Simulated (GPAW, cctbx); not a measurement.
## Bonding in SnSe as X-rays see it

Question: by how much does bonding change the X-ray structure factors of SnSe, how firmly does DFT give the change, and what does a routine refinement make of it?

The structure was built from the rock-salt structure type, with a starting volume within about 10 % of a database entry's, and then relaxed; it need not be the stable form. All numbers below are calculated.

### 1. Find the equilibrium geometry

The density hangs on the geometry, so cell and atoms are relaxed first, with the symmetry held. The cutoff is set higher than for the density because stress converges slowly with plane waves.

Settings: GPAW 26.7.0, PBE, 570 eV, 4×4×4 k-points, Fermi–Dirac width 0.05 eV, BFGS to 0.03 eV/Å.

```text
cell
1.0
     0.000000000    3.010705727    3.010705727
     3.010705727    0.000000000    3.010705727
     3.010705727    3.010705727    0.000000000
Sn Se
1 1
Direct
0.000000000 0.000000000 0.000000000
0.500000000 0.500000000 0.500000000
```

```console
$ OMP_NUM_THREADS=1 mpirun -n 4 gpaw python run.py > gpaw.log
```

```text
BFGS:    0       -8.457612        0.112248
BFGS:    1       -8.457994        0.092835
BFGS:    2       -8.458809        0.004466
cell  4.2381 4.2381 4.2381  60.00 60.00 60.00
volume 53.826 A^3, largest force 0.000 eV/A, largest stress 0.03 GPa
```

After 2 steps the volume has changed by -1.4 % and the energy by -0.001 eV; the largest stress left is 0.03 GPa. It took 12 s on 4 cores of Arm Neoverse N1 (shared host), peak memory 0.7 GiB.

Relaxed structure: Fm-3m (no. 225), a = 5.9936 Å, b = 5.9936 Å, c = 5.9936 Å, α = 90.00°, β = 90.00°, γ = 90.00°.

| atom | mult. | x | y | z |
| --- | --- | --- | --- | --- |
| Sn1 | 4 | 0 | 0 | 0 |
| Se1 | 4 | 1/2 | 0 | 0 |

### 2. The all-electron density

X-rays see the whole electron density, so the PAW density is rebuilt with its core regions. Subtracting spherical free atoms from the same code cancels the cores and leaves the deformation density Δρ, the part due to bonding.

Settings: PBE, 450 eV, 6×6×6 k-points, Fermi–Dirac width 0.05 eV; primitive cell of 2 atoms.

```console
$ OMP_NUM_THREADS=1 mpirun -n 4 gpaw python run.py > gpaw.log
```

```text
|iter:   1|       0s |   -8.515606 | -0.12 |       |
|iter:   2|       0s |   -8.484529 | -2.18 | -1.33 |
|iter:   3|       0s |   -8.379199 | -2.07 | -1.38 |
...
|iter:   6|       1s |   -8.380956c| -5.79 | -3.28 |
|iter:   7|       2s |   -8.380957c| -6.87 | -3.82 |
|iter:   8|       2s |   -8.380957c| -7.74c| -4.57c|
```

```text
grid (42, 42, 42)  electrons 84.000  moved by bonding 0.314 e
deformation density beyond 0.5 A of the nuclei: max 0.044, min -0.029 e/A^3
atom        x       y       z   Voronoi charge  moment
Sn1    0.0000  0.0000  0.0000      0.230       0.00
Se2    0.5000  0.5000  0.5000     -0.230       0.00
mean inner potential of superposed free atoms 16.100 V
total magnetic moment 0.000 muB
```

Deformation density in a plane through the shortest contact of the Sn atom at the origin, in 0.01 e/Å³ (clipped at ±99); x from -1.6 to 4.6 Å, y from 2.4 down to -2.4 Å:

```text
  1   2   2   0   0   0   2   2   0  -2  -1   1   0  -2  -1   2
  0   1   2   3   4   3   1   0  -1  -2  -1  -1  -1  -2  -1   0
 -1   0   1   3   4   2   0   0  -1   0   1   3   2   0  -1   0
  0  -1  -1   0   1   0  -1  -1   0   1   3   4   3   1   0  -1
  1  -1  -2  -2   0  -2  -2   0   1   2   2   2   2   2   1   0
  3   0  -2   0   .   0  -2   1   3   3  -1   .  -1   2   3   2
  4   1   0   .   .   2  -1   2   4   3  -1   .   .   2   4   3
  3   0  -2   0   .   0  -2   1   3   3  -1   .  -1   2   3   2
  1  -1  -2  -2   0  -2  -2   0   1   2   2   2   2   2   1   0
  0  -1  -1   0   1   0  -1  -1   0   1   3   4   3   1   0  -1
 -1   0   1   3   4   2   0   0  -1   0   1   3   2   0  -1  -1
 -1   1   2   3   4   3   1   0  -1  -2  -1  -1  -1  -2  -1   0
  1   2   2   0   0   0   2   2   0  -2  -1   1   0  -2  -1   2
```

Atoms in or within 0.15 Å of the plane: Sn (0.0, 0.0), Se (3.0, 0.0) Å. Dots mark points within about 0.45 Å of a nucleus; large values next to them are atomic features.

Se gains most (-0.23 e) and Sn loses most (+0.23 e), as electronegativity suggests. Such charges fall far short of formal ones, since overlapping free atoms already put density on their neighbours. Along the shortest contact from the Sn atom at the map's origin, Sn–Se at 3.00 Å, Δρ is +0.03 e/Å³ at the midpoint and highest, +0.04, 1.83 Å from Sn (points within 0.5 Å of a nucleus left out): little piles up between the atoms. Point values carry grid noise of about 0.01 e/Å³. The run needed 8 iterations, 7.6 s.

### 3. Structure factors

The Fourier components of Δρ, added to those of the free atoms, give the static X-ray structure factors; the Mott–Bethe relation turns them into the Fourier components V of the potential that fast electrons feel.

```text
static structure factors of the conventional cell: F in electrons, V (Mott-Bethe) in volts
   h  k  l      d  |F| table  |F| free   |F| DFT   change   |V| free  |V| DFT  change %
   1  1  1  3.4604    56.881    56.900    56.293   -0.607     1.810    1.965      8.6
   0  2  0  2.9968   282.724   282.841   283.206    0.365    10.163   10.093     -0.7
   0  2  2  2.1191   255.060   255.024   254.797   -0.227     7.741    7.762      0.3
   1  3  1  1.8071    47.777    47.784    48.107    0.323     1.127    1.105     -2.0
   2  2  2  1.7302   236.086   235.892   235.536   -0.356     6.380    6.402      0.4
   0  4  0  1.4984   221.370   221.108   221.425    0.317     5.491    5.476     -0.3
   1  3  3  1.3750    41.227    41.313    41.420    0.108     0.913    0.909     -0.5
   0  4  2  1.3402   209.231   208.978   209.052    0.074     4.857    4.854     -0.1
   2  4  2  1.2234   198.881   198.674   198.668   -0.006     4.376    4.376      0.0
   3  3  3  1.1535    36.772    36.930    36.943    0.013     0.767    0.766     -0.0
   1  5  1  1.1535    36.772    36.930    36.900   -0.030     0.767    0.768      0.1
   0  4  4  1.0595   181.961   181.859   181.884    0.025     3.684    3.683     -0.0
   1  5  3  1.0131    33.886    34.141    34.101   -0.040     0.652    0.653      0.1
   2  4  4  0.9989   174.921   174.852   174.858    0.006     3.423    3.423     -0.0
```

The largest X-ray change is -0.61 e on 111, 1.1 % of |F|. For electrons V goes as (Z − F)/g², so a change of F counts against Z − F, which is small at low angle and wherever the atoms' terms cancel: |V| of 111 moves by +8.6 % (1.81 to 1.97 V) against -1.1 % in |F|. The last three rows change by 0.04 e or less, against 0.61 e at the top: the effect is concentrated at low angle. The tabulated Hartree–Fock atoms differ from the free DFT atoms by up to 0.26 e, so the choice of reference atom matters too.

### 4. The functional ladder

The same geometry is run with other functionals, to see whether the bonding signal is larger than the spread between approximations. Free atoms are LDA for LDA and PBE otherwise, meta-GGAs and hybrids keep PBE cores; hybrids take a coarser mesh, so PBE is repeated on it.

```
                 run  ΔF 111 (e)  ΔF 020 (e)  ΔF 222 (e)  q(Se) (e)  moved (e)     time
                 PBE      -0.607      +0.365      -0.356     -0.230      0.314    7.6 s
                 LDA      -0.573      +0.302      -0.352     -0.215      0.293    8.2 s
              revPBE      -0.624      +0.384      -0.353     -0.240      0.339    8.2 s
              r2SCAN      -0.708      +0.452      -0.395     -0.267      0.369     18 s
         HSE06 3×3×3      -0.682      +0.276      -0.331     -0.256      0.344  4.2 min
           PBE 3×3×3      -0.598      +0.268      -0.325     -0.216      0.289    6.4 s
          PBE 300 eV      -0.611      +0.359      -0.338     -0.230      0.332    6.9 s
          PBE 650 eV      -0.607      +0.364      -0.355     -0.230      0.318    8.8 s
           PBE 3×3×3      -0.598      +0.268      -0.325     -0.216      0.289    6.4 s
PBE 150 eV (unsound)      -0.734      +0.149      -0.873     -0.221      0.455    5.7 s
```

At the base's settings ΔF(111) spans -0.708 to -0.573 e, a spread of 22 % of the PBE value; over the three listed reflections the spread is at most 41 %, so the sign holds and the size hangs on the functional. Like for like on the coarse mesh, ΔF(111) goes from -0.598 e (PBE) to -0.682 e (HSE06), at 39 times the time; the mesh alone moves PBE by +0.009 e. The run marked unsound (cutoff far too low) misses ΔF(111) by 0.127 e. The hybrid runs use crystal symmetry and a single coarse mesh, with no separate check of either. Times are from shared hosts.

### 5. What a spherical-atom refinement makes of it

Routine crystallography fits spherical atoms. To see the bias, intensities are simulated from tabulated atoms plus the DFT change ΔF, so that bonding alone can misfit (1806 reflections of the full sphere, merged to the counts below, to 0.5 Å, 1 % proportional noise plus counting noise, assumed isotropic U as listed, Δρ smeared by the mean U) and refined with cctbx over different ranges.

```
                    range  data      R1  GooF  U Sn1 (true 0.0083)  U Se1 (true 0.0096)  largest shift (Å)  Δρ max, min (e/Å³)
                 all data    69  0.0022  1.30               0.0083               0.0096             0.0000         0.15, -0.08
 low resolution, d > 0.84    19  0.0020  1.51               0.0083               0.0096             0.0000         0.05, -0.04
     high order, d < 0.75    44  0.0024  1.18               0.0083               0.0096             0.0000         0.08, -0.08
occupancies free, d > 0.7    31  0.0020  1.39               0.0083               0.0096             0.0000         0.08, -0.07
```

With all data GooF is 1.30, so at this noise the bonding hardly shows; the top residual peak, near noise level, lies 2.12 Å from Se and 2.12 Å from Se. No U is off by more than 3 s.u. at low resolution. Symmetry fixes every coordinate, so the shifts are zero by construction. With Sn1 held at 1 and the scale free, the other occupancies refine to Se1 1.000(0.001), within three s.u. of full.

### 6. Answer

Bonding moves 0.31 e in the primitive cell of SnSe and changes the structure factors of the conventional cell in the table above by at most 0.61 e (111, 1.1 %). The shortest bond, Sn–Se, has Δρ = +0.03 e/Å³ at its midpoint. At the base's settings ΔF(111) spans -0.708 to -0.573 e, a spread of 22 % of the PBE value; over the three listed reflections the spread is at most 41 %, so the sign holds and the size hangs on the functional. With all data GooF is 1.30, so at this noise the bonding hardly shows. Limits: static density, frozen cores, no spin–orbit coupling.

[Outputs are excerpts: Python notices, other lines and further rows are left out; steps that failed or that the build refused (PBEsol, TPSS) are not shown.]

[Logs are printed without paths, hosts, clocks, repeated set-up lines and the standing remarks that a program may print on its own settings, such as how far it seeks lower states.]
